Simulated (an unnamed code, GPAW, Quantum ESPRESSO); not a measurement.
# Zr3Ti5H8 (Ti on 62 % of the Zr sites, one arrangement): spectral function in the small cell's zone, part 5 of 7

Wanted: the spectral function A(k,E) of Zr3Ti5H8 (Ti on 62 % of the Zr sites, one arrangement) along the parent's path.

unnamed code, Quantum ESPRESSO 7.5 and GPAW 26.7.0; DFT, PBEsol, plane-wave PAW, default files, scalar-relativistic (the session's first sound run).

So far. Step 3 (Unfolding onto the small cell): The largest force component on a free atom is 0.008 eV/Å, so the atoms are at rest for these settings too. At the Fermi level the DOS is 8.95 states/eV a cell, and on the broadened curves Ti 3d holds 64 % of the total there. Step 4 (Quantum ESPRESSO: self-consistent run): The run ends at a pressure of -1.48 GPa, with forces up to 0.014 eV/Å.

The structure was built from a prototype and need not be the compound's stable phase.

### 6. Quantum ESPRESSO: bands

Level of this step: DFT, PBEsol, plane waves, ultrasoft GBRV pseudopotentials, scalar-relativistic (Quantum ESPRESSO).

The bands are solved at chosen points on the fixed potential, and their plane-wave coefficients give each state's weight in the small cell's zone.

Contents of bands.in:

```
&control
  calculation = 'bands'
  prefix = 'pes'
  outdir = './tmp'
  pseudo_dir = './pp'
  verbosity = 'high'
/
&system
  ibrav = 0
  nat = 16
  ntyp = 3
  ecutwfc = 40.0
  ecutrho = 200.0
  occupations = 'smearing'
  nbnd = 70
  smearing = 'fd'
  degauss = 0.00367
/
&electrons
  conv_thr = 9.6e-08
  mixing_beta = 0.5
  electron_maxstep = 120
  diago_full_acc = .true.
/
ATOMIC_SPECIES
Ti 47.8670 ti_pbesol_v1.4.uspp.F.UPF
Zr 91.2240 zr_pbesol_v1.uspp.F.UPF
H 1.0080 h_pbesol_v1.4.uspp.F.UPF
CELL_PARAMETERS angstrom
 6.116459842 0.000000000 0.000000000
 0.000000000 6.116459842 0.000000000
 -3.058229921 -3.058229921 4.710587800
ATOMIC_POSITIONS crystal
Ti 0.500000000 0.250000000 0.500000000
Ti 0.500000000 0.750000000 0.500000000
Ti 0.000000000 0.250000000 0.500000000
Zr 0.000000000 0.750000000 0.500000000
Ti 0.000000000 0.250000000 0.000000000
Ti 0.000000000 0.750000000 0.000000000
Zr 0.500000000 0.250000000 0.000000000
Zr 0.500000000 0.750000000 0.000000000
H 0.125069439 0.125143075 0.250286150
H 0.133171750 0.619601502 0.239203004
H 0.637121674 0.137167926 0.274335853
H 0.616685379 0.631426208 0.262852416
H 0.362878326 0.362832074 0.725664147
H 0.383314621 0.868573792 0.737147584
H 0.874930561 0.374856925 0.749713850
H 0.866828250 0.880398498 0.760796996
K_POINTS crystal
42
 0.00000000 0.00000000 0.00000000 1
 0.00000000 0.12500000 -0.06250000 1
 0.00000000 0.25000000 -0.12500000 1
 0.00000000 0.37500000 -0.18750000 1
 0.00000000 0.50000000 -0.25000000 1
 0.00000000 -0.37500000 -0.31250000 1
 ! [... 34 more points ...]
 -0.25000000 0.00000000 -0.37500000 1
 -0.12500000 0.00000000 -0.43750000 1
```

Started as:

```console
> OMP_NUM_THREADS=1 mpirun -n 4 pw.x -nk 4 -in bands.in > bands.out
```

Output:

```text
[banner, memory and clock lines left out]
Program PWSCF v.7.5 starts

          URL

     Atomic positions and unit cell read from directory:
     ./tmp/pes.save/

     Message from routine setup:
     using ibrav=0 with symmetry is DISCOURAGED, use correct ibrav instead

     G-vector sticks info

     bravais-lattice index     =            0
     lattice parameter (alat)  =      11.5584  a.u.
     unit-cell volume          =    1189.2467 (a.u.)^3
     number of atoms/cell      =           16
     number of atomic types    =            3
     number of electrons       =       104.00
     number of Kohn-Sham states=           70
     kinetic-energy cutoff     =      40.0000  Ry
     charge density cutoff     =     200.0000  Ry
     Exchange-correlation= SLA  PW   PSX  PSC
                           (   1   4  10   8   0   0   0)

     celldm(1)=  11.558434  celldm(2)=   0.000000  celldm(3)=   0.000000
     celldm(4)=   0.000000  celldm(5)=   0.000000  celldm(6)=   0.000000

     crystal axes: (cart. coord. in units of alat)
               a(1) = (   1.000000   0.000000   0.000000 )
               a(2) = (   0.000000   1.000000   0.000000 )
               a(3) = (  -0.500000  -0.500000   0.770149 )

     reciprocal axes: (cart. coord. in units 2 pi/alat)
               b(1) = (  1.000000 -0.000000  0.649225 )
               b(2) = ( -0.000000  1.000000  0.649225 )
               b(3) = (  0.000000  0.000000  1.298449 )

     PseudoPot. # 1 for Ti read from file:
     ./pp/ti_pbesol_v1.4.uspp.F.UPF
     Pseudo is Ultrasoft + core correction, Zval = 12.0
     Generated by new atomic code, or converted to UPF format
     Using radial grid of  851 points,  6 beta functions with:
                l(1) =   0
                l(2) =   0
                l(3) =   1
                l(4) =   1
                l(5) =   2
                l(6) =   2
     Q(r) pseudized with  6 coefficients,  rinner =    1.000   1.000   1.000
                                                       1.000   1.000

     PseudoPot. # 2 for Zr read from file:
     ./pp/zr_pbesol_v1.uspp.F.UPF
     Pseudo is Ultrasoft + core correction, Zval = 12.0
     Generated by new atomic code, or converted to UPF format
     Using radial grid of  887 points,  6 beta functions with:
                l(1) =   0
                l(2) =   0
                l(3) =   1
                l(4) =   1
                l(5) =   2
                l(6) =   2
     Q(r) pseudized with  6 coefficients,  rinner =    1.200   1.200   1.200
                                                       1.200   1.200

     PseudoPot. # 3 for H  read from file:
     ./pp/h_pbesol_v1.4.uspp.F.UPF
     Pseudo is Ultrasoft, Zval =  1.0
     Generated by new atomic code, or converted to UPF format
     Using radial grid of  615 points,  2 beta functions with:
                l(1) =   0
                l(2) =   0
     Q(r) pseudized with  8 coefficients,  rinner =    0.700

     atomic species   valence    mass     pseudopotential
     Ti               12.00    47.86700     Ti( 1.00)
     Zr               12.00    91.22400     Zr( 1.00)
     H                 1.00     1.00800     H ( 1.00)

      4 Sym. Ops., with inversion, found ( 2 have fractional translation)

                                    s                        frac. trans.

      isym =  1     identity

 cryst.   s( 1) = (     1          0          0      )
                  (     0          1          0      )
                  (     0          0          1      )

 cart.    s( 1) = (  1.0000000  0.0000000  0.0000000 )
                  (  0.0000000  1.0000000  0.0000000 )
                  (  0.0000000  0.0000000  1.0000000 )

      isym =  2     180 deg rotation - cart. axis [0,1,0]

 cryst.   s( 2) = (    -1          0          0      )    f =(  0.0000000 )
                  (     0          1          0      )       (  0.5000000 )
                  (     0         -1         -1      )       (  0.0000000 )

 cart.    s( 2) = ( -1.0000000  0.0000000  0.0000000 )    f =(  0.0000000 )
                  (  0.0000000  1.0000000  0.0000000 )       (  0.5000000 )
                  (  0.0000000  0.0000000 -1.0000000 )       (  0.0000000 )

      isym =  3     inversion

 cryst.   s( 3) = (    -1          0          0      )    f =(  0.0000000 )
                  (     0         -1          0      )       (  0.5000000 )
                  (     0          0         -1      )       (  0.0000000 )

 cart.    s( 3) = ( -1.0000000  0.0000000  0.0000000 )    f =(  0.0000000 )
                  (  0.0000000 -1.0000000  0.0000000 )       (  0.5000000 )
                  (  0.0000000  0.0000000 -1.0000000 )       (  0.0000000 )

      isym =  4     inv. 180 deg rotation - cart. axis [0,1,0]

 cryst.   s( 4) = (     1          0          0      )
                  (     0         -1          0      )
                  (     0          1          1      )

 cart.    s( 4) = (  1.0000000  0.0000000  0.0000000 )
                  (  0.0000000 -1.0000000  0.0000000 )
                  (  0.0000000  0.0000000  1.0000000 )

   Cartesian axes

     site n.     atom                  positions (alat units)
         1        Ti     tau(   1) = (   0.2500000   0.0000000   0.3850747  )
         2        Ti     tau(   2) = (   0.2500000   0.5000000   0.3850747  )
         3        Ti     tau(   3) = (  -0.2500000   0.0000000   0.3850747  )
         4        Zr     tau(   4) = (  -0.2500000   0.5000000   0.3850747  )
         5        Ti     tau(   5) = (   0.0000000   0.2500000   0.0000000  )
         6        Ti     tau(   6) = (   0.0000000   0.7500000   0.0000000  )
         7        Zr     tau(   7) = (   0.5000000   0.2500000   0.0000000  )
         8        Zr     tau(   8) = (   0.5000000   0.7500000   0.0000000  )
         9        H      tau(   9) = (  -0.0000736   0.0000000   0.1927577  )
        10        H      tau(  10) = (   0.0135702   0.5000000   0.1842220  )
        11        H      tau(  11) = (   0.4999537  -0.0000000   0.2112796  )
        12        H      tau(  12) = (   0.4852592   0.5000000   0.2024356  )
        13        H      tau(  13) = (   0.0000463   0.0000000   0.5588698  )
        14        H      tau(  14) = (   0.0147408   0.5000000   0.5677138  )
        15        H      tau(  15) = (   0.5000736   0.0000000   0.5773917  )
        16        H      tau(  16) = (   0.4864298   0.5000000   0.5859273  )

   Crystallographic axes

     site n.     atom                  positions (cryst. coord.)
         1        Ti     tau(   1) = (  0.5000000  0.2500000  0.5000000  )
         2        Ti     tau(   2) = (  0.5000000  0.7500000  0.5000000  )
         3        Ti     tau(   3) = (  0.0000000  0.2500000  0.5000000  )
[...]

     Check: negative core charge=   -0.000005

     The potential is recalculated from file :
     ./tmp/pes.save/charge-density

     negative rho (up, down):  1.897E-01 0.000E+00
     Starting wfcs are   97 randomized atomic wfcs

     Band Structure Calculation
     Davidson diagonalization with overlap

     Computing kpt #:     1  of    11 on this pool

     Computing kpt #:     2  of    11 on this pool

     Computing kpt #:     3  of    11 on this pool

     Computing kpt #:     4  of    11 on this pool

     Computing kpt #:     5  of    11 on this pool

     Computing kpt #:     6  of    11 on this pool

     Computing kpt #:     7  of    11 on this pool

     Computing kpt #:     8  of    11 on this pool

     Computing kpt #:     9  of    11 on this pool

     Computing kpt #:    10  of    11 on this pool

     Computing kpt #:    11  of    11 on this pool

     ethr =  9.23E-11,  avg # of iterations = 46.3

     End of band structure calculation

          k = 0.0000 0.0000 0.0000 (  5069 PWs)   bands (ev):

   -44.3977 -44.3719 -44.3613 -44.3260 -44.2756 -36.0632 -35.9887 -35.9388
   -20.9913 -20.9185 -20.8294 -20.8046 -20.7601 -20.7233 -20.7139 -20.6780
   -20.6716 -20.6533 -20.6501 -20.6231 -20.6146 -20.5912 -20.5250 -14.8003
   -14.4206 -14.2295 -14.2102 -14.0934 -14.0013 -13.8863 -13.8452 -13.7842
     3.5440   4.8139   5.2432   6.3449   7.7719   8.0109   8.6344   8.8220
     9.4542   9.6464   9.6948   9.7631   9.8621   9.9389  10.8140  12.2385
    12.2684  12.4232  12.5983  12.6299  12.6342  12.7947  12.8961  12.8981
    12.9745  13.0415  13.3241  13.3443  14.1008  14.8388  14.8700  14.9685
    15.0202  15.0607  15.0831  15.2665  15.4169  15.4489

          k = 0.0000 0.1250 0.0000 (  5105 PWs)   bands (ev):

   -44.3968 -44.3717 -44.3623 -44.3260 -44.2758 -36.0607 -35.9878 -35.9423
   -20.9845 -20.9141 -20.8273 -20.7989 -20.7583 -20.7230 -20.7137 -20.6859
   -20.6722 -20.6535 -20.6511 -20.6246 -20.6155 -20.5925 -20.5327 -14.7728
   -14.4093 -14.2305 -14.2095 -14.0905 -14.0061 -13.8972 -13.8486 -13.8163
     3.6154   4.8491   5.3039   6.3742   7.6504   7.9215   8.4293   8.7299
     9.5127   9.7009   9.7650   9.9427   9.9810  10.0090  10.8456  12.1802
    12.3447  12.4652  12.5529  12.5913  12.6057  12.6921  12.7895  12.9246
    12.9868  13.0057  13.3485  13.3698  14.1194  14.8058  14.8360  14.8470
    14.9953  15.0155  15.0567  15.1062  15.4003  15.5048

          k = 0.0000 0.2500 0.0000 (  5075 PWs)   bands (ev):

[...]
14.8370  15.0166  15.0389  15.1397  15.3435  15.4857

          k = 0.0000 0.3750 0.0000 (  5052 PWs)   bands (ev):

[...]
14.6094  14.9011  14.9600  15.1933  15.2395  15.4586

          k = 0.0000 0.5000 0.0000 (  5070 PWs)   bands (ev):

[...]
14.5665  14.6945  14.8383  14.9389  15.1139  15.1542

          k = 0.0000-0.3750-0.6492 (  5084 PWs)   bands (ev):

[...]
14.3903  14.4591  14.5449  15.0168  15.0726  15.1443

          k = 0.0000-0.2500-0.6492 (  5106 PWs)   bands (ev):

[...]
14.2032  14.2545  14.3803  14.9803  15.0201  15.1894

          k = 0.0000-0.1250-0.6492 (  5098 PWs)   bands (ev):

[...]
14.1322  14.1522  14.4520  14.8758  15.0185  15.1007

          k = 0.0000 0.0000-0.6492 (  5098 PWs)   bands (ev):

[...]
14.1123  14.2131  14.5151  14.8151  15.0034  15.0371

          k = 0.1250 0.0000 0.6492 (  5098 PWs)   bands (ev):

[...]
14.1377  14.2638  14.5242  14.6358  15.0090  15.1567

          k = 0.2500 0.0000 0.6492 (  5106 PWs)   bands (ev):

[...]
14.2928  14.4045  14.5047  14.5736  15.0316  15.1367

          k = 0.3750 0.0000 0.6492 (  5084 PWs)   bands (ev):

[...]
14.3983  14.5288  14.6689  14.7169  15.0439  15.0941

          k = 0.5000 0.0000 0.6492 (  5070 PWs)   bands (ev):

[...]
14.5577  14.5863  14.8264  14.9293  15.1524  15.1547

          k =-0.3750 0.0000-0.0000 (  5052 PWs)   bands (ev):

[...]
14.7137  14.7725  14.9560  15.1457  15.1697  15.3266

          k =-0.2500 0.0000 0.0000 (  5075 PWs)   bands (ev):

[...]
14.8961  14.9245  15.0651  15.1604  15.3112  15.4210

          k =-0.1250 0.0000 0.0000 (  5105 PWs)   bands (ev):

[...]
14.9593  15.0306  15.0601  15.2089  15.3983  15.4291

          k =-0.1000-0.1000-0.0000 (  5119 PWs)   bands (ev):

[...]
k =-0.2000-0.2000-0.0000 (  5071 PWs)   bands (ev):

[...]
k =-0.3000-0.3000 0.0000 (  5050 PWs)   bands (ev):

[...]
k =-0.4000-0.4000-0.0000 (  5058 PWs)   bands (ev):

[...]
k = 0.5000 0.5000 0.0000 (  5088 PWs)   bands (ev):

[...]
k = 0.4000 0.4000 0.0000 (  5058 PWs)   bands (ev):

[...]
k = 0.3000 0.3000-0.0000 (  5050 PWs)   bands (ev):

[...]
k = 0.2000 0.2000 0.0000 (  5071 PWs)   bands (ev):

[...]
k = 0.1000 0.1000 0.0000 (  5119 PWs)   bands (ev):

[...]
k = 0.0000 0.0000 0.1623 (  5082 PWs)   bands (ev):

[...]
k = 0.0000 0.0000 0.3246 (  5094 PWs)   bands (ev):

[...]
k = 0.0000 0.0000 0.4869 (  5090 PWs)   bands (ev):

[...]
k = 0.0000 0.1250 0.6492 (  5098 PWs)   bands (ev):

[...]
k = 0.0000 0.2500 0.6492 (  5106 PWs)   bands (ev):

[...]
k = 0.0000 0.3750 0.6492 (  5084 PWs)   bands (ev):

[...]
k = 0.0000 0.5000 0.6492 (  5070 PWs)   bands (ev):

[...]
k = 0.0000-0.3750-0.0000 (  5052 PWs)   bands (ev):

[...]
k = 0.0000-0.2500 0.0000 (  5075 PWs)   bands (ev):

[...]
k = 0.0000-0.1250 0.0000 (  5105 PWs)   bands (ev):

[...]
14.9953  15.0155  15.0567  15.1062  15.4003  15.5048

          k = 0.1250 0.0000 0.0000 (  5105 PWs)   bands (ev):

[...]
14.9593  15.0306  15.0601  15.2089  15.3983  15.4291

          k = 0.2500 0.0000 0.0000 (  5075 PWs)   bands (ev):

[...]
14.8961  14.9245  15.0651  15.1604  15.3112  15.4210

          k = 0.3750 0.0000 0.0000 (  5052 PWs)   bands (ev):

[...]
14.7137  14.7725  14.9560  15.1457  15.1697  15.3266

          k = 0.5000 0.0000 0.0000 (  5070 PWs)   bands (ev):

[...]
14.5577  14.5863  14.8264  14.9293  15.1524  15.1547

          k =-0.3750 0.0000-0.6492 (  5084 PWs)   bands (ev):

[...]
14.3983  14.5288  14.6689  14.7169  15.0439  15.0941

          k =-0.2500 0.0000-0.6492 (  5106 PWs)   bands (ev):

[...]
14.2928  14.4045  14.5047  14.5736  15.0316  15.1367

          k =-0.1250 0.0000-0.6492 (  5098 PWs)   bands (ev):

   -44.3869 -44.3808 -44.3613 -44.3271 -44.2764 -36.0345 -36.0184 -35.9389
   -20.9310 -20.9075 -20.7606 -20.7544 -20.7378 -20.7157 -20.7031 -20.7025
   -20.6857 -20.6782 -20.6662 -20.6570 -20.6534 -20.6520 -20.5290 -14.7079
   -14.3042 -14.2101 -14.1497 -14.0975 -14.0692 -14.0382 -13.9806 -13.8026
     5.4264   5.4532   5.6333   5.8596   6.4530   7.0509   7.4012   7.5075
    10.3135  10.4328  10.4973  10.7200  10.9639  11.0341  11.5723  11.6735
    11.7129  11.8824  12.0636  12.0881  12.2329  12.3660  12.4200  12.4623
    13.6359  13.6611  13.6922  13.7756  13.9344  13.9402  13.9488  14.1054
    14.1377  14.2638  14.5242  14.6358  15.0090  15.1567

     XML data file, pseudopotentials, collected wavefunctions

```

A(k,E), total over k along the path and E. Zero: Fermi level.

Values in eV⁻¹, 12 rows by 16 columns, each cell a mean:
```
1.58 2.11 1.07 1.46 2.35 2.34 2.21 1.17 1.58 1.47 1.61 1.57 1.40 1.20 1.01 0.56
0.95 1.20 2.47 1.98 0.79 0.16 1.06 2.21 1.05 1.40 2.38 2.00 0.96 0.61 1.10 1.73
2.53 1.96 0.79 0.56 0.51 0.12 0.31 1.14 2.52 1.95 1.42 1.27 2.66 3.17 1.70 0.36
0.33 0.55 1.93 2.21 0.36 0.08 0.28 0.86 0.29 0.68 0.88 1.66 1.33 1.17 1.33 1.77
0.12 0.83 0.70 0.59 1.45 0.95 1.59 1.52 0.20 0.62 1.76 1.35 0.40 0.18 1.59 1.61
1.67 1.12 0.69 0.75 1.18 1.78 1.11 0.46 1.64 1.27 0.16 0.12 0.70 0.89 0.23 0.41
0.99 0.11 0.05 0.05 0.08 0.50 0.11 0.06 0.71 0.33 0.03 0.03 0.13 0.27 0.06 0.06
0.25 0.76 0.32 0.12 0.27 0.64 0.29 0.47 0.43 0.37 0.03 0.04 0.52 0.70 0.65 0.31
0.03 0.20 0.59 0.69 1.13 0.26 1.01 0.50 0.04 0.32 0.07 0.31 0.44 0.13 0.52 1.16
0.02 0.06 0.67 1.13 0.46 0.69 0.57 0.30 0.03 0.14 0.55 0.76 0.13 0.14 0.51 0.51
0.04 0.39 0.44 0.09 0.15 0.17 0.14 0.57 0.05 0.12 1.27 0.91 0.80 0.75 0.32 0.04
0.46 0.57 0.03 0.02 0.02 0.03 0.02 0.20 0.61 0.59 0.13 0.04 0.08 0.08 0.02 0.01
```
Columns: k along the path (Å⁻¹) from 0 to 6.23 (not evenly spaced); rows upwards: E (eV) from -8.7 to 2.79.

Peaks of A(k,E) at the labelled points: for each region the eleven nearest the zero at most, each over 6 % of that point's highest, and the highest may be left out; weight and spread sum the levels within three half widths or 0.3 eV, so near peaks share levels. Peaks of the spectral function, the first 40 of 56 rows:

```tsv
point	weight on	E (eV)	A (1/eV)	weight near the peak	rms spread of levels (eV)
Γ	total	-3.58	3.165	0.973	0.022
Γ	total	-2.94	2.384	1.288	0.113
Γ	total	-2.72	2.813	1.966	0.193
Γ	total	-2.48	2.566	1.397	0.131
Γ	total	0.02	3.361	1.008	0.033
Γ	total	0.58	5.057	1.941	0.059
Γ	total	1.7	3.037	0.911	0
Γ	total	2.46	3.124	1.484	0.089
X	total	-6.62	3.109	0.973	0.003
X	total	-5.88	1.38	0.406	0
X	total	-4.96	1.925	0.597	0.003
X	total	-2.1	3.17	0.999	0.019
X	total	-0.62	4.201	2.064	0.091
X	total	-0.5	4.467	2.101	0.1
X	total	-0.18	3.383	1.043	0.072
X	total	1.22	2.219	1.467	0.134
X	total	1.52	5.571	2.414	0.137
X	total	1.8	2.98	1.431	0.136
X	total	2.6	2.927	0.918	0.033
M	total	-7.6	0.506	0.154	0
M	total	-6.06	2.673	0.833	0
M	total	-4.64	1.267	0.46	0.096
M	total	-3.78	1.787	0.542	0.023
M	total	-2.66	4.327	2.012	0.12
M	total	-1.6	3.12	0.967	0
M	total	2.66	4.601	2.682	0.148
M	total	2.86	4.457	2.89	0.159
Z	total	-7	4.962	1.939	0.05
Z	total	-1.48	4.558	1.94	0.062
Z	total	-0.62	0.468	0.091	0.099
Z	total	0.04	6.068	1.94	0.024
Z	total	1.24	4.384	1.695	0.104
Z	total	1.72	3.402	1.234	0.091
Z	total	2.1	3.438	1.168	0.118
Z	total	2.4	1.424	1.587	0.223
Z	total	2.62	1.57	0.637	0.106
R	total	-6.06	0.412	0.12	0
R	total	-4.62	0.936	0.596	0.116
R	total	-4.4	1.343	0.596	0.116
R	total	-3.78	1.326	0.399	0.015
```

Levels are drawn here with a half width of 0.1 eV, so heights of A(k,E) don't compare between steps with other widths.

[end of part 5 of 7]

[Logs are printed without paths, hosts, clocks, repeated set-up lines and the standing remarks that a program may print on its own settings, such as how far it seeks lower states.]

[Hosts, paths, dates, database ids (printed as entryN), source tags and the programs' standing remarks are cut or masked in the printed files.]

[Maps of the electrostatic potential energy from the unnamed code leave out the sawtooth potential of an applied field or a dipole correction, so their vacuum need not be flat; work functions include it.]
